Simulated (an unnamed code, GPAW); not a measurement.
# STM contrast on a 2-layer slab of Ag(111)

What would a tunnelling microscope show on a 2-layer slab of Ag(111)?

Program: GPAW 26.7.0 and the unnamed code. Level of theory: GPAW, PAW setups; slab in vacuum, in the first sound run; inputs show where later runs differ. Results are calculated unless marked as measured.

## 1. Set-up

The cell holds 2 atoms: 2 Ag. Cell: a = 2.892 Å, b = 2.892 Å, c = 18.361 Å, α = 90.0°, β = 90.0°, γ = 60.0°. Vacuum lies along c.

## 2. Relaxation

The atoms are relaxed first, since the surface dipole, and with it the work function, follows the positions of the outer layers. The lowest 1 atoms are held at bulk positions and keep their forces.

Input file run.py:

```python
import json
import numpy as np
from ase import Atoms
from ase.constraints import FixAtoms
from ase.optimize import BFGS
from gpaw import GPAW, PW

slab = Atoms(
    ['Ag', 'Ag'],
    positions=[
        [2.89207, 1.66974, 8.00000],
        [0.00000, 0.00000, 10.36136]],
    cell=[[2.89207, 0.0, 0.0], [1.44603, 2.5046, 0.0], [0.0, 0.0, 18.36136]],
    pbc=[True, True, False])

slab.calc = GPAW(mode=PW(400), xc='PBE', kpts={'size': (12, 12, 1), 'gamma': True},
                 occupations={'name': 'fermi-dirac', 'width': 0.1}, nbands='140%',
                 convergence={'density': 0.0001}, maxiter=200,
                 poissonsolver={'dipolelayer': 'xy'},
                 symmetry={'tolerance': 1e-3, 'extra_ids': [1, 0]}, txt='slab.txt')
result = {}
slab.set_constraint(FixAtoms([0]))
path = []
opt = BFGS(slab, maxstep=0.2)
opt.attach(lambda: path.append((slab.get_potential_energy(), slab.positions.tolist(), slab.get_forces().tolist())))
result['relaxed'] = bool(opt.run(fmax=0.05, steps=30))
result['path'] = path
energy = slab.get_potential_energy()
fermi = slab.calc.get_fermi_level()
v = slab.calc.get_electrostatic_potential().mean((0, 1)) - fermi
n = slab.calc.get_pseudo_density().mean((0, 1))
L = slab.cell[2, 2]
z = np.arange(len(v)) * L / len(v)
low, high = slab.positions[:, 2].min(), slab.positions[:, 2].max()
below, above = np.interp([low - 5.8, high + 5.8], z, v)
slopes = [np.interp(x, z, np.gradient(v, z)) for x in (low - 5.8, high + 5.8)]
eps = np.array([[slab.calc.get_eigenvalues(k, s) for k in range(len(slab.calc.get_ibz_k_points()))]
                for s in range(slab.calc.get_number_of_spins())]) - fermi
top, bottom = eps[eps < 0].max(), eps[eps > 0].min()
dipole = slab.get_dipole_moment()[2]
print(f'energy {energy:.4f} eV, Fermi level {fermi:.4f} eV, dipole {dipole:.5f} e A')
print(f'potential 5.8 A off the faces, from the Fermi level: lower {below:.4f} eV, upper {above:.4f} eV')
print(f'slope of the potential there: lower {slopes[0]:.5f}, upper {slopes[1]:.5f} eV/A')
print(f'nearest levels on the mesh: {top:.4f} and {bottom:.4f} eV')
print('magnetic moment', round(slab.get_magnetic_moment(), 3))
result.update(energy=energy, fermi=fermi, dipole=dipole, below=below, above=above, slopes=slopes, edges=[top, bottom],
              z=z.tolist(), v=v.tolist(), n=n.tolist(), positions=slab.positions.tolist(),
              forces=slab.get_forces(apply_constraint=False).tolist(), moments=slab.get_magnetic_moments().tolist())
json.dump(result, open('result.json', 'w'))
```

Command:

```bash
> OMP_NUM_THREADS=1 OPENBLAS_NUM_THREADS=2 python run.py
```

Log:

```text
Step          Energy          fmax
BFGS:    0       -4.989504        0.302913
BFGS:    1       -4.990791        0.294356
BFGS:    2       -5.008362        0.032985
energy -5.0003 eV, Fermi level -1.2962 eV, dipole 0.00007 e A
potential 5.8 A off the faces, from the Fermi level: lower 4.6273 eV, upper 4.6283 eV
slope of the potential there: lower -0.00001, upper 0.00027 eV/A
nearest levels on the mesh: -0.1386 and 0.2632 eV
magnetic moment 0.0
```

It took 27 s on 2 threads of Intel Xeon Platinum 8559C (Emerald Rapids), shared host; peak memory 0.18 GiB.

Relaxation path:

| step | energy less that of the first step (eV) | largest force (eV/Å) |
| --- | --- | --- |
| 1 | 0.0000 | 0.3029 |
| 2 | -0.0015 | 0.2944 |
| 3 | -0.0245 | 0.0330 |

The atoms that moved most (Å):

| atom | dx | dy | dz | length |
| --- | --- | --- | --- | --- |
| Ag2 | 0.000 | 0.000 | 0.153 | 0.153 |

Final coordinates:

```
Ag
1.0
     2.89207    0.00000    0.00000
     1.44603    2.50460    0.00000
     0.00000    0.00000   18.36136
Ag
2
Cartesian
  2.8921 1.6697 8.0000
  0.0000 0.0000 10.5146
```

Numbers from this step:

| Item | Value |
| --- | --- |
| dipole along the normal | 6.55e-5 e·Å |
| levels nearest the Fermi level on the mesh | -0.1386, 0.2632 eV from the Fermi level |
| upper work function | 4.628 eV |
| lower work function | 4.627 eV |

The electrostatic potential energy of an electron (without an applied field's), less the Fermi level, planar mean by z:

z (Å), electrostatic potential energy of an electron (without an applied field's), less the Fermi level, planar mean (eV) and a bar from the least value:
```
      0.0        4.6 ##############################
      0.5        4.6 ##############################
      1.0        4.6 ##############################
      1.5        4.6 ##############################
      2.0        4.6 ##############################
      2.5        4.6 ##############################
      3.0        4.6 ##############################
      3.5        4.6 ##############################
      4.0        4.6 ##############################
      4.5        4.6 ##############################
      5.0        4.6 ##############################
      5.5        4.6 ##############################
      6.0        4.4 ##############################
      6.5        3.7 #############################
      7.0        1.1 ##########################
      7.5       -8.9 ##############
      8.0      -20.5 
      8.5       -8.9 ##############
      9.0        0.5 #########################
      9.5        0.7 #########################
     10.0       -8.5 ##############
     10.5      -20.6 
     11.0       -9.3 #############
     11.5        0.9 ##########################
     12.0        3.6 #############################
     12.5        4.4 ##############################
     13.0        4.6 ##############################
     13.5        4.6 ##############################
     14.0        4.6 ##############################
     14.5        4.6 ##############################
     15.0        4.6 ##############################
     15.5        4.6 ##############################
     16.0        4.6 ##############################
     16.5        4.6 ##############################
     17.0        4.6 ##############################
     17.5        4.6 ##############################
     18.0        4.6 ##############################
```

Table of pseudo valence density, planar mean by z:

| z (Å) | pseudo valence density, planar mean (e/Å³) |
| --- | --- |
| 0.00 | 0 |
| 0.61 | 0 |
| 1.22 | 0 |
| 1.84 | 0 |
| 2.45 | 0 |
| 3.06 | 4.5e-6 |
| 3.67 | 2.2e-5 |
| 4.28 | 1.1e-4 |
| 5.10 | 9.2e-4 |
| 5.71 | 0.00447 |
| 6.32 | 0.0224 |
| 6.94 | 0.130 |
| 7.55 | 1.02 |
| 8.16 | 2.25 |
| 8.77 | 0.357 |
| 9.38 | 0.162 |
| 10.00 | 0.812 |
| 10.61 | 2.46 |
| 11.22 | 0.420 |
| 11.83 | 0.0597 |
| 12.44 | 0.0114 |
| 13.06 | 0.00231 |
| 13.87 | 2.8e-4 |
| 14.49 | 5.7e-5 |
| 15.10 | 1.1e-5 |
| 15.71 | 0 |
| 16.32 | 0 |
| 16.93 | 0 |
| 17.55 | 0 |
| 18.16 | 0 |

The relaxation lowered the energy of the cell by 0.0245 eV (energies extrapolated to zero smearing; the optimiser's log prints free energies). The largest force left on a free atom is 0.033 eV/Å.

## 3. Plane waves, PBE

The work function is the vacuum plateau of the electrostatic potential less the Fermi level; a dipole layer lets the two faces have plateaus of their own.

Edit run.py of step 2 so:

```diff
@@ -3,4 +3,3 @@
 from ase import Atoms
-from ase.constraints import FixAtoms
-from ase.optimize import BFGS
+from ase.dft.stm import STM
 from gpaw import GPAW, PW
@@ -11,3 +10,3 @@
         [2.89207, 1.66974, 8.00000],
-        [0.00000, 0.00000, 10.36136]],
+        [0.00000, 0.00000, 10.51456]],
     cell=[[2.89207, 0.0, 0.0], [1.44603, 2.5046, 0.0], [0.0, 0.0, 18.36136]],
@@ -17,12 +16,6 @@
                  occupations={'name': 'fermi-dirac', 'width': 0.1}, nbands='140%',
-                 convergence={'density': 0.0001}, maxiter=200,
+                 convergence={'density': 1e-05}, maxiter=200,
                  poissonsolver={'dipolelayer': 'xy'},
-                 symmetry={'tolerance': 1e-3, 'extra_ids': [1, 0]}, txt='slab.txt')
+                 symmetry={'tolerance': 1e-3}, txt='slab.txt')
 result = {}
-slab.set_constraint(FixAtoms([0]))
-path = []
-opt = BFGS(slab, maxstep=0.2)
-opt.attach(lambda: path.append((slab.get_potential_energy(), slab.positions.tolist(), slab.get_forces().tolist())))
-result['relaxed'] = bool(opt.run(fmax=0.05, steps=30))
-result['path'] = path
 energy = slab.get_potential_energy()
@@ -48,2 +41,16 @@
               forces=slab.get_forces(apply_constraint=False).tolist(), moments=slab.get_magnetic_moments().tolist())
+
+# Images need the states of the whole zone, up to time reversal
+slab.calc = slab.calc.fixed_density(symmetry={'point_group': False}, txt='states.txt',
+                                    convergence={'bands': 'CBM+1.3'})
+stm = STM(slab)
+result['stm'] = []
+for bias in [-1.0, 1.0]:
+    height = high + 3.5
+    current = stm.get_averaged_current(bias, height)
+    x, y, h = stm.scan(bias, current)
+    i, f = divmod(height / L * stm.ldos.shape[2], 1)
+    I = abs((1 - f) * stm.ldos[:, :, int(i)] + f * stm.ldos[:, :, int(i) + 1])
+    print(f'bias {bias} V: mean current at 3.5 A {current:.4e}, corrugation {np.ptp(h):.4f} A')
+    result['stm'].append(dict(bias=bias, current=current, h=(h - high).tolist(), I=I.tolist()))
 json.dump(result, open('result.json', 'w'))
```

Log:

```text
energy -5.0003 eV, Fermi level -1.2963 eV, dipole 0.00005 e A
potential 5.8 A off the faces, from the Fermi level: lower 4.6274 eV, upper 4.6283 eV
slope of the potential there: lower -0.00001, upper 0.00026 eV/A
nearest levels on the mesh: -0.1386 and 0.2632 eV
magnetic moment 0.0
bias -1.0 V: mean current at 3.5 A 3.2187e-05, corrugation 0.0376 A
bias 1.0 V: mean current at 3.5 A 9.9353e-05, corrugation 0.0125 A
```

The job ended after 33 s (2 threads; peak memory 0.29 GiB).

This step gave:

- dipole along the normal: 5.49e-5 e·Å
- corrugation -1: 0.03756 Å
- corrugation 1: 0.01248 Å

Electrostatic potential energy of an electron (without an applied field's), less the Fermi level, planar mean against z:

| z (Å) | electrostatic potential energy of an electron (without an applied field's), less the Fermi level, planar mean (eV) |
| --- | --- |
| 0.0 | 4.63 |
| 0.5 | 4.63 |
| 1.0 | 4.63 |
| 1.5 | 4.63 |
| 2.0 | 4.63 |
| 2.5 | 4.63 |
| 3.0 | 4.63 |
| 3.5 | 4.63 |
| 4.0 | 4.63 |
| 4.5 | 4.62 |
| 5.0 | 4.61 |
| 5.5 | 4.56 |
| 6.0 | 4.37 |
| 6.5 | 3.69 |
| 7.0 | 1.05 |
| 7.5 | -8.86 |
| 8.0 | -20.5 |
| 8.5 | -8.93 |
| 9.0 | 0.543 |
| 9.5 | 0.661 |
| 10.0 | -8.45 |
| 10.5 | -20.6 |
| 11.0 | -9.29 |
| 11.5 | 0.909 |
| 12.0 | 3.65 |
| 12.5 | 4.36 |
| 13.0 | 4.56 |
| 13.5 | 4.61 |
| 14.0 | 4.62 |
| 14.5 | 4.63 |
| 15.0 | 4.63 |
| 15.5 | 4.63 |
| 16.0 | 4.63 |
| 16.5 | 4.63 |
| 17.0 | 4.63 |
| 17.5 | 4.63 |
| 18.0 | 4.63 |

Table of pseudo valence density, planar mean by z:

| z (Å) | pseudo valence density, planar mean (e/Å³) |
| --- | --- |
| 0.00 | 0 |
| 0.41 | 0 |
| 1.02 | 0 |
| 1.43 | 0 |
| 2.04 | 0 |
| 2.45 | 0 |
| 2.86 | 0 |
| 3.47 | 1.3e-5 |
| 3.88 | 3.8e-5 |
| 4.49 | 1.9e-4 |
| 4.90 | 5.4e-4 |
| 5.30 | 0.00156 |
| 5.92 | 0.00764 |
| 6.32 | 0.0224 |
| 6.94 | 0.130 |
| 7.34 | 0.498 |
| 7.75 | 1.89 |
| 8.36 | 1.36 |
| 8.77 | 0.357 |
| 9.38 | 0.162 |
| 9.79 | 0.415 |
| 10.40 | 2.42 |
| 10.81 | 1.66 |
| 11.22 | 0.420 |
| 11.83 | 0.0597 |
| 12.24 | 0.0195 |
| 12.85 | 0.00391 |
| 13.26 | 0.00137 |
| 13.67 | 4.7e-4 |
| 14.28 | 9.6e-5 |
| 14.69 | 3.3e-5 |
| 15.30 | 6.5e-6 |
| 15.71 | 0 |
| 16.12 | 0 |
| 16.73 | 0 |
| 17.14 | 0 |
| 17.75 | 0 |
| 18.16 | 0 |

Tip height over the top atom over a1 and a2. Sample bias -1 V, constant current at the mean current 3.5 Å over the top atom.

Ten even steps from '0' (3.487 Å) to '9' (3.524 Å):
```
99985310013589
89886310001368
77775310000135
55555310000013
23333210000001
11111110000000
00000000000000
10000000111111
21000000123333
53100000135565
75310000135788
87531000135789
99753100135799
99875210125789
```
Columns: a1 from 0 to 0.929; rows upwards: a2 from 0 to 0.929.

Local density of states summed over the bias window over a1 and a2. Sample bias -1 V, constant height 3.5 Å over the top atom.

Ten even steps from '0' (3.11 × 1e-5 arbitrary) to '9' (3.46 × 1e-5 arbitrary):
```
99875310013578
88875310001357
67765310000135
45554310000013
23333210000001
11111110000000
00000000000000
10000000111111
21000000123333
43100000134555
65310000135677
87531000135788
98753100135789
99864210124689
```
Columns: a1 from 0 to 0.929; rows upwards: a2 from 0 to 0.929.

Tip height over the top atom over a1 and a2. Sample bias 1 V, constant current at the mean current 3.5 Å over the top atom.

Ten even steps from '0' (3.495 Å) to '9' (3.507 Å):
```
99986431134689
99986422222468
88886421111246
66666421000124
44444432100123
12212211210121
01100110121121
11100011132223
42100001244444
64200000246666
86410000146888
98642111246899
99864211246899
99986410146899
```
Columns: a1 from 0 to 0.929; rows upwards: a2 from 0 to 0.929.

Local density of states summed over the bias window over a1 and a2. Sample bias 1 V, constant height 3.5 Å over the top atom.

Ten even steps from '_' (0.98 × 1e-4 arbitrary) to '@' (1.01 × 1e-4 arbitrary):
```
@@@@%%%%**==::....::==**%%%%
%%%%%%%%**==::::..::::==**%%
########**==::........::==**
**********==::....__....::==
====----====::::..____..::::
..::......::................
__....____....__..::....::..
......______......::::::::::
==::..________..::==========
**==..__________..==********
##**--..________..--**##%%%%
%%##**--..........--**##%%%%
@@%%##**==::....::==**##%%@@
@@@@%%##**==..__..==**##%%@@
```
Columns: a1 from 0 to 0.929; rows upwards: a2 from 0 to 0.929.

The potential is flat to 2.6e-4 eV/Å where it is read, so the vacuum is wide enough.

[end of part 1 of 2]

[Logs are printed without paths, hosts, clocks, repeated set-up lines and the standing remarks that a program may print on its own settings, such as how far it seeks lower states.]

[Hosts, paths, dates, database ids (printed as entryN), source tags and the programs' standing remarks are cut or masked in the printed files.]
